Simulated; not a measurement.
# Photoemission of Si(111) with Br on 25 % of the top atoms and H on the rest, part 3 of 3

Wanted: the XPS lines and the band structure of Si(111) with Br on 25 % of the top atoms and H on the rest.

DFT, PBE, plane-wave PAW, default files, scalar-relativistic.

So far: The starting structure; Layer-resolved bands, DOS and potential.

### 2. Layer-resolved bands, DOS and potential (continued)

Broadened DOS, unweighted empty DOS against E, zero at the valence-band maximum; read off at these points:

E (eV), broadened DOS, unweighted empty DOS (states/eV/cell) and a bar:
```
    -0.97        0.0 
    -0.87        0.0 
    -0.67        0.0 
    -0.57        0.0 
    -0.47        0.0 
    -0.27        0.0 
    -0.17        0.0 
    -0.07        0.0 
     0.03        0.0 
     0.13        0.0 
     0.23        0.0 
     0.43        0.0 
     0.53        0.1 
     0.63        0.2 
     0.83        0.9 #
     0.93        1.7 ##
     1.03        2.5 ###
     1.23        3.7 #####
     1.33        3.9 #####
     1.43        4.1 #####
     1.63        6.4 ########
     1.73        8.6 ###########
     1.83       10.8 ##############
     2.03       13.5 ##################
     2.13       13.7 ##################
     2.23       13.7 ##################
     2.43       14.7 ###################
     2.53       15.8 #####################
     2.63       16.8 ######################
     2.83       18.2 ########################
     2.93       18.5 ########################
     3.13       18.9 #########################
     3.23       19.4 #########################
     3.33       20.2 ##########################
     3.53       21.3 ############################
     3.63       20.8 ###########################
     3.73       19.8 ##########################
     3.93       20.1 ##########################
     4.03       23.0 ##############################
```

Recipe: projected DOS times atomic cross section and asymmetry factor (linear light, 54.7° from the polarisation), occupied states only, Fermi edge at 77 K, a Lorentzian width of 0.1 eV growing by 0.05 eV per eV of binding energy, and a resolution of 0.3 eV. Each atom is damped by exp[−depth/(λ cos θ)], θ = 60° from the normal, λ from the universal curve. Curves are cut 10 eV under the photon energy, above any shell that the free atom's threshold puts out of reach, or at the lower edge of the window: 11.2 eV at 21.2 eV, 17 eV at 150 eV, 17 eV at 1486.7 eV and 17 eV at 9251.7 eV. Matrix elements of the solid and inelastic losses aren't modelled, nor non-dipole terms, which matter above 3 keV.

How the area divides among the shells (%):

```csv
shell,21.2 eV,150 eV,1486.7 eV,9251.7 eV
Br 4s,0.0,7.4,11.8,25.9
Br 4p,57.5,11.9,23.4,16.7
H 1s,24.5,1.6,0.1,0.0
Si 3s,4.8,26.7,46.7,53.5
Si 3p,13.2,52.3,18.1,3.8
```

Cross sections used, in Mb an electron:

```csv
shell,21.2 eV,150 eV,1486.7 eV,9251.7 eV
Br 4s,-,0.046,0.0013,2.9e-5
Br 4p,3.2,0.026,8.7e-4,6.5e-6
H 1s,1.9,0.0055,3.0e-6,6.0e-9
Si 3s,0.13,0.041,5.3e-4,4.8e-6
Si 3p,0.15,0.034,8.8e-5,1.4e-7
```

Regions along c: top from 15.2 to 21.8 Å, middle from 9.8 to 15.0 Å, bottom from 3.0 to 9.7 Å.

States with weight above 0.08 nearest the zero at Γ of the zone, within the window kept, -7.4 to 4.9 eV (levels that the program groups as degenerate share a row):

```csv
E (eV),"weight, total","weight, top","weight, middle","weight, bottom"
-2.62,0.14,0.13,0.00,0.00
-2.37,0.08,0.08,0.00,0.00
-1.71,0.09,0.08,0.00,0.00
-1.24,0.97,0.18,0.55,0.22
-0.85,1.99,0.16,1.43,0.33
-0.44,1.98,0.44,0.56,0.85
0.00,1.99,0.31,1.01,0.59
1.85,0.92,0.11,0.60,0.18
2.19,0.96,0.22,0.32,0.38
2.54,0.95,0.11,0.56,0.26
```

The largest force component on a free atom is 0.002 eV/Å, so the atoms are at rest for these settings too.

### 3. Core levels by total-energy differences

XPS shifts tell sites apart. Each chosen atom gets a core hole in a self-consistent pass of its own.

File input.yaml:

```yaml
crystal:
  lattice:
    - [7.6791796437, 0.0, 0.0]
    - [3.8395898218, 6.6503646517, 0.0]
    - [0.0, 0.0, 24.7737769138]
  atoms:
    - { symbol: Br_h, position: [0.0, 0.0, 0.7175499991] }
    - { symbol: H, position: [0.5004603037, -0.0009206074, 0.6884249909] }
    - { symbol: H, position: [-0.0009206074, 0.5004603037, 0.6884249909] }
    - { symbol: H, position: [0.5004603037, 0.5004603037, 0.6884249909] }
    - { symbol: Si_h, position: [0.0, 0.0, 0.625820203] }
    - { symbol: Si, position: [0.4997080493, 0.0005839014, 0.6278241037] }
    - { symbol: Si, position: [0.0005839014, 0.4997080493, 0.6278241037] }
    - { symbol: Si_h, position: [0.4997080493, 0.4997080493, 0.6278241037] }
    - { symbol: Si_h, position: [0.8323539649, 0.3352920703, 0.5960761252] }
    - { symbol: Si, position: [0.3333333333, 0.3333333333, 0.5963128426] }
    - { symbol: Si, position: [0.8323539649, 0.8323539649, 0.5960761252] }
    - { symbol: Si, position: [0.3352920703, 0.8323539649, 0.5960761252] }
    - { symbol: Si, position: [0.8333933042, 0.3332133917, 0.5006155184] }
    - { symbol: Si, position: [0.3333333333, 0.3333333333, 0.5009257296] }
    - { symbol: Si, position: [0.8333933042, 0.8333933042, 0.5006155184] }
    - { symbol: Si, position: [0.3332133917, 0.8333933042, 0.5006155184] }
    - { symbol: Si_h, position: [0.1667771122, 0.1667771122, 0.4684450934] }
    - { symbol: Si, position: [0.6664457755, 0.1667771122, 0.4684450934] }
    - { symbol: Si, position: [0.1667771122, 0.6664457755, 0.4684450934] }
    - { symbol: Si, position: [0.6666666667, 0.6666666667, 0.4683623488] }
    - { symbol: Si, position: [0.1666666667, 0.1666666667, 0.373126513] }
    - { symbol: Si, position: [0.6666666667, 0.1666666667, 0.373126513] }
    - { symbol: Si, position: [0.1666666667, 0.6666666667, 0.373126513] }
    - { symbol: Si, position: [0.6666666667, 0.6666666667, 0.373126513] }
    - { symbol: Si, position: [0.0, 0.0, 0.341490118] }
    - { symbol: Si, position: [0.5, 0.0, 0.341490118] }
    - { symbol: Si, position: [0.0, 0.5, 0.341490118] }
    - { symbol: Si, position: [0.5, 0.5, 0.341490118] }
    - { symbol: H, position: [0.0, 0.0, 0.282556835] }
    - { symbol: H, position: [0.5, 0.0, 0.282556835] }
    - { symbol: H, position: [0.0, 0.5, 0.282556835] }
    - { symbol: H, position: [0.5, 0.5, 0.282556835] }
kpoints:
  mp_grid: { grid: [3, 3, 1] }
scf:
  occupations: { method: fermi_dirac, width: 0.02 }
  n_extra_bands: 23
hamiltonian:
  xc: pbe
  pseudopotentials: { kind: paw }
output:
  forces: true
  write_potential: true
  volumetric_format: []
  core_levels:
    shells: { Br_h: "3d", Si_h: "2p" }
    counted_from: conduction_bottom
    add_spin: false
efield:
  axis: 3
  dipole_correction: true
```

Launch:

```bash
dft run input.yaml --threads 4 --pin off --max-ram 8192MiB --backend cpu --events-out ev --progress --plain --runs-dir out
```

Numbers of over 12 decimals in the logs are rounded to 6 here.

What it wrote:

```text
[...]
Crystal: 32 atoms, lattice volume = 1265.181 Å³
Basis set: ecut = 420 eV, 24701 PW (Γ), exchange–correlation on 108×108×360 points (8 copies of the dense FFT grid, shifted against one another)
Bands: 78, of which v1, the nominal top of the filled ones, is band 55 counted from 1 (54 counted from 0)
Symmetry: 1 space group operations
[...]
k-points: 5 of 9 (time reversal used)
[...]
SCF iter   1: F=—  HF=-18153.956190 eV  |F-HF|=—  |Δ(HF+E_count)|=         —  Δρ=1.94e-3  dr2=5.32e-1  ethr=1.77e-3  p=-0.142 e·Å  D=-2.04e-2 V/Å  ΔV_dip=0.50 eV  dr2_dipole=1.17e-3  V_vac-E_F(+/−)=4.23/3.73 eV  ⟨swp⟩=9.4  Hψ=2371  notcnv=0  defer=16
[...]
SCF iter   9: F=-18153.878539 eV  HF=-18153.878539 eV  |F-HF|=5.15e-9  |Δ(HF+E_count)|=   4.32e-9  Δρ=5.78e-7  dr2=1.01e-8  ethr=9.09e-11  p=-0.134 e·Å  D=-1.92e-2 V/Å  ΔV_dip=0.48 eV  dr2_dipole=9.91e-10  V_vac-E_F(+/−)=4.60/4.13 eV  ⟨swp⟩=28.0  Hψ=4083  notcnv=0
SCF 1 converged in 9 iterations: F = -18153.878539 eV  dr2 = 1.01e-8
[...]
── core hole 1/5: 3d of Br_h 0 ──
── 3d of Br_h 0: 69.663 eV over the cell without the hole, in 18 iterations ──
── core hole 2/5: 2p of Si_h 4 ──
── 2p of Si_h 4: 100.587 eV over the cell without the hole, in 16 iterations ──
── core hole 3/5: 2p of Si_h 7 ──
── 2p of Si_h 7: 100.067 eV over the cell without the hole, in 14 iterations ──
── core hole 4/5: 2p of Si_h 8 ──
── 2p of Si_h 8: 99.941 eV over the cell without the hole, in 13 iterations ──
── core hole 5/5: 2p of Si_h 16 ──
── 2p of Si_h 16: 99.929 eV over the cell without the hole, in 13 iterations ──
SCF converged after 9 iterations
Free energy (F): -18153.878539 eV
[...]
Internal energy: -18153.878539 eV  (E = F + TS)
E sigma→0 (E₀):  -18153.878539 eV
Fermi energy:    0.126252 eV
Dipole field:    D = -0.019164 V/Å  (p = -0.133993 e·Å, saw-weighted, corrected)
Work function:   Φ+ = 4.6001 eV   Φ− = 4.1253 eV
[...]
--- Forces (eV/Å), atoms counted from 1 ---
  atom   1  Br_h    -0.00000005     0.00000004    -0.00161142
  atom   2  H        0.00000013     0.00006103    -0.00141161
  atom   3  H        0.00005274    -0.00003062    -0.00141133
  atom   4  H       -0.00005280    -0.00003061    -0.00141151
  atom   5  Si_h    -0.00000009     0.00000016    -0.00221256
  atom   6  Si       0.00000010     0.00036116     0.00002165
  atom   7  Si       0.00031259    -0.00018072     0.00002180
  atom   8  Si_h    -0.00031261    -0.00018083     0.00002186
  atom   9  Si_h    -0.00000025     0.00189498     0.00235538
  atom  10  Si       0.00000028    -0.00000024     0.00018014
  atom  11  Si      -0.00164131    -0.00094711     0.00235530
  atom  12  Si       0.00164125    -0.00094741     0.00235536
  atom  13  Si       0.00000003     0.00072115     0.00072748
  atom  14  Si       0.00000000    -0.00000021     0.00088230
  atom  15  Si      -0.00062466    -0.00036057     0.00072732
  atom  16  Si       0.00062460    -0.00036051     0.00072739
  atom  17  Si_h     0.00123484     0.00071291    -0.00067158
  atom  18  Si      -0.00123488     0.00071276    -0.00067189
  atom  19  Si      -0.00000015    -0.00142568    -0.00067179
  atom  20  Si       0.00000019     0.00000011    -0.00005497
  atom  21  Si       0.00255514     0.00147549    -0.06939679
  atom  22  Si      -0.00255519     0.00147482    -0.06939670
  atom  23  Si      -0.00000059    -0.00295058    -0.06939676
  atom  24  Si       0.00000060    -0.00000015    -0.08850190
  atom  25  Si      -0.00000024     0.00000006     0.85528204
  atom  26  Si       0.00000026    -0.00108126     0.84912923
  atom  27  Si      -0.00093648     0.00054095     0.84912941
  atom  28  Si       0.00093647     0.00054063     0.84912907
  atom  29  H       -0.00000025     0.00000010    -0.77611289
  atom  30  H        0.00000025     0.00002309    -0.77672042
  atom  31  H        0.00001991    -0.00001136    -0.77672019
  atom  32  H       -0.00001993    -0.00001162    -0.77672066
  max |Σ_I F_I| component: 4.92e-5 eV/Å
--- Band table (eV; the first three rows and the last of 5) ---
  k-point 0: bands = [... 51 lower, -0.8685, -0.8685, -0.4292, -0.4292, 0.6785, 0.6995, 0.6995, 1.1055, ... 19 higher]
  k-point 1: bands = [... 51 lower, -1.6731, -1.4537, -1.3566, -0.8249, 0.8323, 1.4036, 1.4980, 1.6330, ... 19 higher]
  k-point 2: bands = [... 51 lower, -1.6731, -1.4537, -1.3566, -0.8249, 0.8323, 1.4036, 1.4980, 1.6330, ... 19 higher]
  k-point 4: bands = [... 51 lower, -2.0347, -1.6707, -1.5784, -1.5690, 1.7154, 2.1121, 2.1407, 2.1591, ... 19 higher]
--- Core levels from the conduction bottom, as differences alone (as output.core_levels.counted_from types it; a hole's nearest image at 7.7 Å) ---
  the holes have no spin, as output.core_levels.add_spin types it
  atom         alike  shell      binding/eV   shift/eV difference/eV images/eV   SCF
  Br_h 0           1     3d               –     +0.000        69.663         –    18
  Si_h 4           1     2p               –     +0.000       100.587         –    16
  Si_h 7           1     2p               –     -0.520       100.067         –    14
  Si_h 8           1     2p               –     -0.646        99.941         –    13
  Si_h 16          1     2p               –     -0.658        99.929         –    13
  the dataset of Br_h with a 3d hole: scattering error 0.012 eV (0.002 eV in the local channel); free atom: scalar-relativistic, large and small components
  the two lines of Br_h's 3d: 3d3/2 +0.616 eV and 3d5/2 -0.411 eV off its levels, 2 : 3 in strength
  the dataset of Si_h with a 2p hole: scattering error 0.000 eV (0.000 eV in the local channel); free atom: scalar-relativistic, large and small components
  the two lines of Si_h's 2p: 2p1/2 +0.408 eV and 2p3/2 -0.204 eV off its levels, 1 : 2 in strength
```

The job ended after 1.8 min (4 threads of Intel Xeon at 2.80GHz (Skylake/Cascade Lake), shared host; peak memory 2.4 GiB; 6.7 min of CPU time).

This step gave:

| Item | Value |
| --- | --- |
| symmetry operations | 1 |

Levels are total-energy differences with one electron taken from the core. The electron stays in the lowest empty state, so these are excitation energies, not binding energies. The hole's nearest image is 7.7 Å away, and the holes carry no spin, so absolute levels are rough.

```csv
atom,region,shell,level (eV),shift (eV),"potential at nucleus, shift (V)",j lines (eV),doubts
Br1,adsorbate,3d,69.66,-,+0.00,70.28 / 69.25,-
Si5,layer 1,2p,100.59,+0.66,+0.69,100.99 / 100.38,-
Si8,layer 1,2p,100.07,+0.14,-0.16,100.47 / 99.86,-
Si9,layer 2,2p,99.94,+0.01,-0.15,100.35 / 99.74,-
Si17,middle,2p,99.93,+0.00,+0.00,100.34 / 99.72,-
```

Levels of p, d and f shells are means over their two j lines, weighted by degeneracy; the splitting comes from the atom's own solve. Shifts count from the last listed atom of each element. With the electron kept in the cell, its attraction to the hole differs by site and enters these shifts. A higher potential at the nucleus binds core electrons more tightly, so that column is a rough initial-state shift.

The intensity has structure finer than the step of the table below, so its rows give means over 0.2 eV, whole bins alone (the curve runs from 98.2 to 102 eV). Peaks (eV: height): 99.78: 100, 100.37: 86.2.

The Si 2p lines of the listed atoms alone (other atoms of the cell aren't counted), as Gaussians 0.5 eV wide, no depth weighting. Table of intensity by Si 2p level; means over each step:

```csv
Si 2p level (eV),intensity (%)
98.8,0.00869
99.0,0.280
99.2,3.98
99.4,25.1
99.6,71.7
99.8,97.1
100.0,77.2
100.2,74.8
100.4,83.0
100.6,54.5
100.8,26.1
101.0,18.5
101.2,10.8
101.4,3.04
101.6,0.378
101.8,0.0203
102.0,4.7e-4
```

### 4. Results

```
ionisation potential                                            : 5.16 eV (upper face; lower face 4.68 eV)
electron affinity (Kohn–Sham)                                   : 4.05 eV (slab's lowest empty level against the upper vacuum)
Si core shifts among the listed atoms, from the last listed one : +0.00 to +0.66 eV
```

**Reading.** The valence top of Si(111) with Br on 25 % of the top atoms and H on the rest lies 5.16 eV (upper face; lower face 4.68 eV) below the vacuum and the lowest empty level 4.05 eV below the vacuum of the upper face. Only the strongest levels a point were stored, too few to count surface states. The upper face's value lies 0.48 eV above that of the hydrogen-covered lower face; the difference is the dipole step of the groups. Core shifts: Si +0.00 to +0.66 eV. Among the sites run, the most bound Si 2p level is that of Si5 (layer 1), bonded to 3 Si and 1 Br; the least bound, 0.66 eV shallower, that of Si17 (middle), bonded to 4 Si. That is the order that electronegative neighbours give as a rule, though screening of the hole enters too. These are excitation energies with the electron kept in the cell, so its attraction to the hole, which differs by site, enters the order. At 21.2 eV the valence spectrum has its highest listed peaks within 10.8 eV at 1.6 eV (Br 4p) and 2.5 eV (Br 4p). At 1486.7 eV the valence spectrum has its highest listed peaks within 13 eV at 1.6 eV (Br 4p), 2.5 eV (Br 4p), 5.9 eV (Si 3s), 6.5 eV (Si 3s) and 9.0 eV (Si 3s). The shell named is the one with most of the intensity, cross sections included, not always the one with most states there. In the main run, from 1486.7 eV towards hard X-rays the Br 4s share grows by 14 points, as its cross section falls more slowly with photon energy than those of the shells it gains on. The spectra rest on a 3×3×1 mesh, so closely spaced maxima can be ripples of the mesh. The slab's own atoms span 7.1 Å, so bulk bands appear as a few quantum-well levels, and states of the two faces can mix. The affinity uses the Kohn–Sham gap, which is too small, so the true affinity is lower and the true ionisation potential usually higher.

[Logs are printed without paths, hosts, clocks, repeated set-up lines and the standing remarks that a program may print on its own settings, such as how far it seeks lower states.]

[Hosts, paths, dates, database ids (printed as entryN), source tags and the programs' standing remarks are cut or masked in the printed files.]

[Maps of the electrostatic potential energy from the program leave out the sawtooth potential of an applied field or a dipole correction, so their vacuum need not be flat; work functions include it.]
